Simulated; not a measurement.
# 1T-SnBr2 monolayer in a perpendicular field

Wanted: the out-of-plane response of the 1T-SnBr2 monolayer. A positive field points along +c.

Method: plane-wave DFT, PBE-D3(BJ), built-in PAW, in the first sound run; inputs show where later runs differ.

### Step 1. Set-up

The cell holds 3 atoms: 2 Br and 1 Sn. Its edges and angles: a = 3.534 Å, b = 3.534 Å, c = 37.027 Å, α = 90.0°, β = 90.0°, γ = 120.0°. Vacuum lies along c.

### Step 2. Relaxing the slab

The starting cell is a guess, so the in-plane lattice and the atoms are relaxed first, with the slab cut off from its images along the normal.

input.yaml

```yaml
crystal:
  lattice:
    - [3.534353, 0.0, 0.0]
    - [-1.7671765, 3.0608394839, 0.0]
    - [0.0, 0.0, 37.026718713]
  atoms:
    - { symbol: Br, position: [0.6666666667, 0.3333333333, 0.4591279106] }
    - { symbol: Sn, position: [0.0, 0.0, 0.5] }
    - { symbol: Br, position: [0.3333333333, 0.6666666667, 0.5408720894] }
  periodic: [true, true, false]
kpoints:
  mp_grid: { grid: [12, 12, 1] }
hamiltonian:
  xc: pbe
  dispersion: d3bj
scf:
  occupations: { method: fermi_dirac, width: 0.05 }
  convergence: { dr2_threshold: 1.0e-09 }
relax:
  f_tol: 0.004
  max_steps: 90
  cell: {}
output:
  write_potential: true
  write_density: true
  volumetric_format: npy
```

The run is started by

```console
> dft run input.yaml --threads 4 --pin off --max-ram 6144MiB --backend cpu --events-out ev --progress --plain --runs-dir out
```

Numbers of over 12 decimals in the logs are rounded to 6 here.

Output:

```text
Warning: relax.cell: scf.convergence.dr2_threshold = 1e-9 eV is looser than the 1.76787349071e-10 eV advised for a relaxation that steers and ends on the stress (1e-10 eV for each atom of the cell: 3, times the square of relax.cell.stress_2d_tol = 0.05 N/m over 13.0 Å (the atoms' height at the walk's start and 5 Å past either face), 3.838e-2 GPa, over a crystal's default 0.05). What an SCF threshold leaves in a stress goes as its square root, and in the free energy as the threshold itself, and one threshold admits the most on a small cell: [figures from the program's tests cut] Set scf.convergence.dr2_threshold to 1.76787349071e-10 eV or tighter. [rest of the remark cut]
Engine: dft, x86_64-unknown-linux-gnu
Pseudopotentials: kind: paw
Pseudopotential: Br, paw, valence charge 7, recommended cutoff 420 eV (normal), Br.paw
Pseudopotential: Sn, paw, valence charge 14, recommended cutoff 420 eV (normal), Sn.paw
Functional definition: PBE
  parameter kappa = 0.804
  parameter beta = 0.066725
  exchange = pbe_x(kappa = kappa, mu = beta*pi^2/3)
  correlation = pbe_c(beta = beta)
Crystal: 3 atoms, lattice volume = 400.558 Å³
Basis set: ecut = 420 eV, 7749 PW (Γ), exchange–correlation on 48×48×500 points (8 copies of the dense FFT grid, shifted against one another)
Bands: 18, of which v1, the nominal top of the filled ones, is band 14 counted from 1 (13 counted from 0)
Symmetry: 12 space group operations
Space group: P-3m1 (ITA 164), of the structure as read, at distance tolerance 7.4e-5 Å
k-points: 19 of 144
Non-local potential: Br, projectors of the file, l = 0: 2, l = 1: 2, l = 2: 2
Non-local potential: Sn, projectors of the file, l = 0: 2, l = 1: 2, l = 2: 2, l = 3: 2
PAW form: soft (Blöchl's): semilocal exchange-correlation on the pseudo side does not see the compensation charge
PAW one-centre angular grid: Br, 110 points (default); XC on 64 Gauss nodes
PAW one-centre angular grid: Sn, 590 points (default); XC on 64 Gauss nodes
Initial density: superposition of atomic densities (neutral atoms: chi_scale 0, normalization atom), corrected by the library's trained network
Initial wavefunctions: pseudopotential atomic-orbital guess
Functional: x = pbe(κ = 0.804, μ = 0.219515), c = pbe(β = 0.066725)
SCF iter   1: F=—  HF=-11589.462739 eV  |F-HF|=—  |Δ(HF+E_count)|=         —  Δρ=1.92e-3  dr2=3.86e-2  ethr=1.77e-3  ⟨swp⟩=17.7  Hψ=3794  notcnv=0
preconditioner: auto → Resta (q_TF=auto, 1.751 Å⁻¹)  ε∞=1.6  [insulator: Δε(μ)=0.914 eV  Ē_g=8.898 eV  σ=0.050 eV  W_gap=1.00  n_scr=20 (ndim 8)  ℏωp=6.9 eV  f_vac=0.807  D(μ)=0.00/eV (n_scr^D=0)  ε∞_Penn≈1.6  vacuum switching on, ρ_ref=5.7e-3 e/Å³]
SCF iter   2: F=—  HF=-11589.454974 eV  |F-HF|=—  |Δ(HF+E_count)|=   7.76e-3  Δρ=1.08e-3  dr2=3.53e-3  ethr=1.38e-4  ⟨swp⟩=4.5  Hψ=1051  notcnv=0
SCF iter   3: F=—  HF=-11589.455220 eV  |F-HF|=—  |Δ(HF+E_count)|=   2.46e-4  Δρ=5.42e-4  dr2=9.04e-4  ethr=1.26e-5  ⟨swp⟩=3.6  Hψ=733  notcnv=0
SCF iter   4: F=—  HF=-11589.455463 eV  |F-HF|=—  |Δ(HF+E_count)|=   2.43e-4  Δρ=7.16e-5  dr2=4.44e-5  ethr=3.23e-6  ⟨swp⟩=3.3  Hψ=641  notcnv=0
SCF iter   5: F=—  HF=-11589.455477 eV  |F-HF|=—  |Δ(HF+E_count)|=   1.39e-5  Δρ=2.01e-5  dr2=1.28e-6  ethr=1.59e-7  ⟨swp⟩=3.3  Hψ=743  notcnv=0
SCF iter   6: F=—  HF=-11589.455465 eV  |F-HF|=—  |Δ(HF+E_count)|=   1.20e-5  Δρ=2.31e-6  dr2=3.04e-8  ethr=4.56e-9  ⟨swp⟩=3.4  Hψ=777  notcnv=0
SCF iter   7: F=-11589.455465 eV  HF=-11589.455465 eV  |F-HF|=3.73e-10  |Δ(HF+E_count)|=   1.23e-9  Δρ=5.92e-7  dr2=9.08e-10  ethr=3.57e-12  ⟨swp⟩=11.8  Hψ=3654  notcnv=0
SCF 1 converged in 7 iterations: F = -11589.455465 eV  dr2 = 9.08e-10
  greatest PAW one-centre occupation: 0.994 electrons in one spin orbital (limit 2), on the Sn atom at site 1 (counted from 0), in its partial waves of l = 2
relax step   1: F+E_penalty+E_count = -11589.45546539 eV  Δ(F+E_penalty+E_count) = +0.000e0 eV  max|allowed force component| = 5.592e0 eV/Å  Δτ_max = 0.0000 Å  P = +28.456 N/m  Ω = 400.558 Å³  fix = [c, alpha, beta]  reactions: c +0.000 N/m  (7 SCF iters, accepted)
Crystal: 3 atoms, lattice volume = 411.179 Å³
Basis set: ecut = 420 eV, 7917 PW (Γ), exchange–correlation on 48×48×500 points (8 copies of the dense FFT grid, shifted against one another)
Initial density: handed on by an earlier stage of this run
Initial wavefunctions: those handed on with the density
iter 1 solved again at ethr=4.47e-4 eV; its pass at ethr=3.10e-3 eV (dr2=1.25e-1 eV) is discarded
SCF iter   1: F=—  HF=-11591.569480 eV  |F-HF|=—  |Δ(HF+E_count)|=         —  Δρ=2.96e-3  dr2=1.23e-1  ethr=4.47e-4  ⟨swp⟩=2.1  Hψ=2954  notcnv=0
preconditioner: auto → Resta (q_TF=auto, 1.743 Å⁻¹)  ε∞=1.5  [insulator: Δε(μ)=1.831 eV  Ē_g=10.701 eV  σ=0.050 eV  W_gap=1.00  n_scr=20 (ndim 8)  ℏωp=7.7 eV  f_vac=0.796  D(μ)=0.00/eV (n_scr^D=0)  ε∞_Penn≈1.5  vacuum switching on, ρ_ref=8.3e-3 e/Å³]
SCF iter   2: F=—  HF=-11591.546672 eV  |F-HF|=—  |Δ(HF+E_count)|=   2.28e-2  Δρ=1.27e-3  dr2=2.25e-2  ethr=4.39e-4  ⟨swp⟩=3.8  Hψ=676  notcnv=0
SCF iter   3: F=—  HF=-11591.542328 eV  |F-HF|=—  |Δ(HF+E_count)|=   4.34e-3  Δρ=7.15e-4  dr2=1.35e-3  ethr=8.04e-5  ⟨swp⟩=2.6  Hψ=693  notcnv=0
SCF iter   4: F=—  HF=-11591.542816 eV  |F-HF|=—  |Δ(HF+E_count)|=   4.88e-4  Δρ=1.37e-4  dr2=8.35e-5  ethr=4.81e-6  ⟨swp⟩=2.9  Hψ=717  notcnv=0
SCF iter   5: F=—  HF=-11591.542811 eV  |F-HF|=—  |Δ(HF+E_count)|=   4.51e-6  Δρ=3.34e-5  dr2=4.02e-6  ethr=2.98e-7  ⟨swp⟩=3.1  Hψ=746  notcnv=0
SCF iter   6: F=—  HF=-11591.542812 eV  |F-HF|=—  |Δ(HF+E_count)|=   3.08e-7  Δρ=5.23e-6  dr2=1.57e-7  ethr=1.44e-8  ⟨swp⟩=3.2  Hψ=707  notcnv=0
SCF iter   7: F=—  HF=-11591.542799 eV  |F-HF|=—  |Δ(HF+E_count)|=   1.29e-5  Δρ=1.21e-6  dr2=4.52e-9  ethr=5.60e-10  ⟨swp⟩=3.4  Hψ=768  notcnv=0
SCF iter   8: F=-11591.542799 eV  HF=-11591.542799 eV  |F-HF|=6.37e-11  |Δ(HF+E_count)|=   4.79e-9  Δρ=2.62e-7  dr2=2.80e-10  ethr=3.57e-12  ⟨swp⟩=13.1  Hψ=3095  notcnv=0
SCF 2 converged in 8 iterations: F = -11591.542799 eV  dr2 = 2.80e-10
  greatest PAW one-centre occupation: 0.993 electrons in one spin orbital (limit 2), on the Sn atom at site 1 (counted from 0), in its partial waves of l = 2
relax step   2: F+E_penalty+E_count = -11591.54279869 eV  Δ(F+E_penalty+E_count) = -2.087e0 eV  max|allowed force component| = 3.138e0 eV/Å  Δτ_max = 0.1952 Å  P = +16.618 N/m  Ω = 411.179 Å³  energy of the carried Pulay correction = -6.922e-4 eV  fix = [c, alpha, beta]  reactions: c +0.000 N/m  (8 SCF iters, accepted)
Crystal: 3 atoms, lattice volume = 441.112 Å³
[...]
[... from here on, the SCF cycles and remarks between the steps are left out ...]
relax step   4: F+E_penalty+E_count = -11593.17816681 eV  Δ(F+E_penalty+E_count) = -3.425e-1 eV  max|allowed force component| = 2.080e-1 eV/Å  Δτ_max = 0.0075 Å  P = +3.358 N/m  Ω = 483.013 Å³  energy of the carried Pulay correction = -4.939e-3 eV  fix = [c, alpha, beta]  reactions: c +0.000 N/m  (8 SCF iters, accepted)
relax step   5: F+E_penalty+E_count = -11593.33322994 eV  Δ(F+E_penalty+E_count) = -1.551e-1 eV  max|allowed force component| = 3.731e-2 eV/Å  Δτ_max = 0.0479 Å  P = +1.176 N/m  Ω = 526.943 Å³  energy of the carried Pulay correction = -7.216e-3 eV  fix = [c, alpha, beta]  reactions: c +0.000 N/m  (8 SCF iters, accepted)
relax step   6: F+E_penalty+E_count = -11593.37109855 eV  Δ(F+E_penalty+E_count) = -3.787e-2 eV  max|allowed force component| = 9.881e-2 eV/Å  Δτ_max = 0.0622 Å  P = -0.157 N/m  Ω = 563.343 Å³  energy of the carried Pulay correction = -8.949e-3 eV  fix = [c, alpha, beta]  reactions: c -0.000 N/m  (8 SCF iters, accepted)
relax step   7: F+E_penalty+E_count = -11593.37268937 eV  Δ(F+E_penalty+E_count) = -1.591e-3 eV  max|allowed force component| = 5.987e-2 eV/Å  Δτ_max = 0.0134 Å  P = -0.123 N/m  Ω = 565.235 Å³  energy of the carried Pulay correction = -9.035e-3 eV  fix = [c, alpha, beta]  reactions: c -0.000 N/m  (7 SCF iters, accepted)
relax step   8: F+E_penalty+E_count = -11593.37354606 eV  Δ(F+E_penalty+E_count) = -8.567e-4 eV  max|allowed force component| = 3.402e-3 eV/Å  Δτ_max = 0.0145 Å  P = +0.004 N/m  Ω = 565.679 Å³  energy of the carried Pulay correction = -9.056e-3 eV  fix = [c, alpha, beta]  reactions: c +0.000 N/m  (6 SCF iters, accepted)
relax step   9: F+E_penalty+E_count = -11593.40845164 eV  Δ(F+E_penalty+E_count) = -3.491e-2 eV  max|allowed force component| = 5.536e-3 eV/Å  Δτ_max = 0.0000 Å  P = +0.518 N/m  Ω = 565.679 Å³  fix = [c, alpha, beta]  reactions: c +0.000 N/m  stress off target by 5.18e-1 N/m on what of the cell is left free  SCF on the basis re-selected at this cell (its energy is not comparable with the rows above)  (6 SCF iters)
relax step  10: F+E_penalty+E_count = -11593.41842322 eV  Δ(F+E_penalty+E_count) = -9.972e-3 eV  max|allowed force component| = 2.722e-3 eV/Å  Δτ_max = 0.0365 Å  P = +0.193 N/m  Ω = 582.499 Å³  energy of the carried Pulay correction = -3.194e-4 eV  fix = [c, alpha, beta]  reactions: c +0.000 N/m  (7 SCF iters, accepted)
relax step  11: F+E_penalty+E_count = -11593.42005241 eV  Δ(F+E_penalty+E_count) = -1.629e-3 eV  max|allowed force component| = 1.063e-3 eV/Å  Δτ_max = 0.0227 Å  P = +0.007 N/m  Ω = 592.960 Å³  energy of the carried Pulay correction = -5.222e-4 eV  fix = [c, alpha, beta]  reactions: c +0.000 N/m  (7 SCF iters, accepted)
iter 1 solved again at ethr=2.10e-6 eV; its pass at ethr=3.10e-3 eV (dr2=5.88e-4 eV) is discarded
SCF iter   1: F=—  HF=-11593.420677 eV  |F-HF|=—  |Δ(HF+E_count)|=         —  Δρ=1.44e-5  dr2=2.02e-7  ethr=2.10e-6  ⟨swp⟩=4.6  Hψ=4206  notcnv=0
eigensolver tolerance schedule: the retry pair's looser diagonalisation over-reported the residual by 2917.16 of it (diagonalisation noise at an unbounded share of the residual, at the tolerance the schedule requests for it); recorded, not acted on — ethr = c·dr2/N_el stays at c = 1.0e-1
preconditioner: auto → Resta (q_TF=auto, 1.640 Å⁻¹)  ε∞=1.5  [insulator: Δε(μ)=2.271 eV  Ē_g=9.480 eV  σ=0.050 eV  W_gap=1.00  n_scr=18 (ndim 8)  ℏωp=6.5 eV  f_vac=0.803  D(μ)=0.00/eV (n_scr^D=0)  ε∞_Penn≈1.5  vacuum switching on, ρ_ref=6.5e-3 e/Å³]
SCF iter   2: F=—  HF=-11593.420534 eV  |F-HF|=—  |Δ(HF+E_count)|=   1.43e-4  Δρ=6.72e-6  dr2=4.64e-8  ethr=7.20e-10  ⟨swp⟩=4.4  Hψ=1066  notcnv=0
SCF iter   3: F=—  HF=-11593.420534 eV  |F-HF|=—  |Δ(HF+E_count)|=   1.83e-7  Δρ=2.21e-6  dr2=4.88e-9  ethr=1.66e-10  ⟨swp⟩=2.7  Hψ=649  notcnv=0
SCF iter   4: F=—  HF=-11593.420534 eV  |F-HF|=—  |Δ(HF+E_count)|=   2.79e-8  Δρ=2.98e-7  dr2=1.57e-9  ethr=3.57e-12  ⟨swp⟩=16.5  Hψ=3024  notcnv=0
SCF iter   5: F=-11593.420534 eV  HF=-11593.420534 eV  |F-HF|=2.55e-11  |Δ(HF+E_count)|=  2.33e-10  Δρ=8.90e-8  dr2=1.78e-11  ethr=3.57e-12  ⟨swp⟩=9.0  Hψ=1953  notcnv=0
SCF 12 converged in 5 iterations: F = -11593.420534 eV  dr2 = 1.78e-11
relax step  12: F+E_penalty+E_count = -11593.42053388 eV  Δ(F+E_penalty+E_count) = -4.815e-4 eV  max|allowed force component| = 1.190e-3 eV/Å  Δτ_max = 0.0000 Å  P = +0.005 N/m  Ω = 592.960 Å³  fix = [c, alpha, beta]  reactions: c +0.000 N/m  stress off target by 5.17e-3 N/m on what of the cell is left free  SCF on the basis re-selected at this cell (its energy is not comparable with the rows above)  (5 SCF iters)
basis re-selected at this cell: Δ(F+E_penalty+E_count) = -4.815e-4 eV, ΔP = -0.002 N/m vs the last step (what re-selecting the basis moved, of the pressure what is left beyond the Pulay correction that the steps carried, after the strain that the cell walked since its last selection, with what the two solves' SCF thresholds leave and, on support functions, any second-order correction that the steps lacked; it is no m [...]
WARN: The output density's exchange-correlation potential varies sharply where the density is thin. Do not read a vacuum level from v_tot or v_xc, or from such a field of the output density. On a cell that repeats whose density bears no net charge and no dipole along the vacuum's axis use v_es (v_loc + v_h of the components); under efield.dipole_correction with no amplitude use v_es + v_field, which holds any externa [...]
SCF converged after 5 iterations
Free energy (F): -11593.420534 eV
Harris-Foulkes:  -11593.420534 eV  (|F-HF|=2.55e-11)
Internal energy: -11593.420534 eV  (E = F + TS)
E sigma→0 (E₀):  -11593.420534 eV
Fermi energy:    -5.254353 eV
--- Per-component energies (eV) ---
  E_band       = -476.534320
  E_kinetic    = 449.476575
  E_local      = -35873.374899  (includes V_loc(G=0)·N_el)
  E_nonlocal   = 107.183000
  E_hartree    = 17755.912264
  E_xc         = -911.468810
  E_vxc        = -302.307425  (∫ρ·V_xc dr)
  E_paw        = -8624.078958  (= ΣΔE_a)
  E_vpaw       = -369.336222  (= ΣTr[D̂ρ^β])
  E_aug_tail   = -0.000001  (compensation charges beyond the density's cutoff)
  E_ewald      = 15503.446452
  E_disp       = -0.516158  (pairwise vdW)
  E_smearing   = -0.000000  (= −TS)
  E_closure    = 0.000000  (closes the sum)
  Σ components = -11593.420534   (vs F -11593.420534, Δ=0.00e0)
--- Forces (eV/Å), atoms counted from 1 ---
  atom   1  Br     0.00000000     0.00000000     0.00119004
  atom   2  Sn     0.00000000     0.00000000     0.00000000
  atom   3  Br    -0.00000000    -0.00000000    -0.00119004
  max |Σ_I F_I| component: 3.70e-17 eV/Å
--- 2D stress c σ (N/m, compression-positive) ---
        0.005172       0.000000       0.000000
       -0.000000       0.005172      -0.000000
        0.000000      -0.000000       0.000000
  P = ½ c Tr σ = 0.0052 N/m
--- Band table (eV; the first three rows and the last of 19) ---
  k-point 0: bands = [... 10 lower, -8.0314, -7.9001, -7.9001, -6.9167, -4.2067, -2.7163, -2.7163, -0.5311]
  k-point 1: bands = [... 10 lower, -8.1137, -8.0099, -7.8605, -6.7632, -3.9971, -2.8296, -2.6573, -0.4021]
  k-point 2: bands = [... 10 lower, -8.3140, -8.0736, -7.8437, -6.5659, -3.6110, -2.8904, -2.5122, -0.2256]
  k-point 18: bands = [... 10 lower, -9.2358, -8.0817, -8.0817, -6.4779, -2.5334, -2.5334, -1.8449, 1.2782]
--- Relaxed structure (10 steps of the walk, 10 accepted, 2 SCFs on fresh bases) ---
  F+E_penalty+E_count = -11593.42053388 eV   max|allowed force component| = 1.190e-3 eV/Å   (the final SCF, on the basis selected at the relaxed cell)
  cell:  # Å, volume = 592.9596 Å³
    - [4.300210, 0.0, 0]
    - [-2.150105, 3.724091, 0]
    - [0, 0, 37.026718713]
  atoms:
    - { symbol: Br, position: [0.666667, 0.333333, 0.454123] }
    - { symbol: Sn, position: [0, 0, 0.5] }
    - { symbol: Br, position: [0.333333, 0.666667, 0.545877] }
```

Elapsed: 25 s, on 4 threads of Intel Xeon Platinum 8488C (Sapphire Rapids), shared host; peak memory 0.96 GiB.

Relaxation path:

```
step  energy less that of the first step (eV)  largest force component (eV/Å)  volume (Å³)
   1                                   0.0000                          5.5915       400.56
   2                                  -2.0873                          3.1384       411.18
   3                                  -3.3802                          0.7768       441.11
   4                                  -3.7227                          0.2080       483.01
   5                                  -3.8778                          0.0373       526.94
   6                                  -3.9156                          0.0988       563.34
   7                                  -3.9172                          0.0599       565.24
   8                                  -3.9181                          0.0034       565.68
  9*                                  -3.9530                          0.0055       565.68
  10                                  -3.9630                          0.0027       582.50
  11                                  -3.9646                          0.0011       592.96
 12*                                  -3.9651                          0.0012       592.96
```

Relaxation steps marked * repeat the geometry before them on a plane-wave basis chosen anew for their cell, so energy and pressure can jump there.

Forces are held to the 12 operations that the run works with; a distortion that breaks them can't arise in this run.

```
cell as run  before  after   change
      a (Å)   3.534  4.300  +21.7 %
      b (Å)   3.534  4.300  +21.7 %
```

The atoms that moved most (Å, along periodic axes as changes of fractional coordinates times the final cell, across vacuum about the mean position):

```
atom     dx     dy      dz  length
 Br1  0.000  0.000  -0.185   0.185
 Br3  0.000  0.000   0.185   0.185
```

The relaxed structure:

```xyz
3
Lattice="4.3002 0.0000 0.0000 -2.1501 3.7241 0.0000 0.0000 0.0000 37.0267" Properties=species:S:1:pos:R:3
Br    2.1501    1.2414   16.8147
Sn    0.0000    0.0000   18.5134
Br    0.0000    2.4827   20.2120
```

Numbers from this step:

| Property | Result |
| --- | --- |
| gap on the k-mesh | 2.271 eV |

The lattice constant a goes from 3.534 to 4.300 Å.

(Part 1 of 4 ends here.)

[Logs are printed without paths, hosts, clocks, repeated set-up lines and the standing remarks that a program may print on its own settings, such as how far it seeks lower states.]

[Hosts, paths, dates, database ids (printed as entryN), source tags and the programs' standing remarks are cut or masked in the printed files.]

[Maps of the electrostatic potential energy from the program leave out the sawtooth potential of an applied field or a dipole correction, so their vacuum need not be flat; planar profiles and work functions include it.]
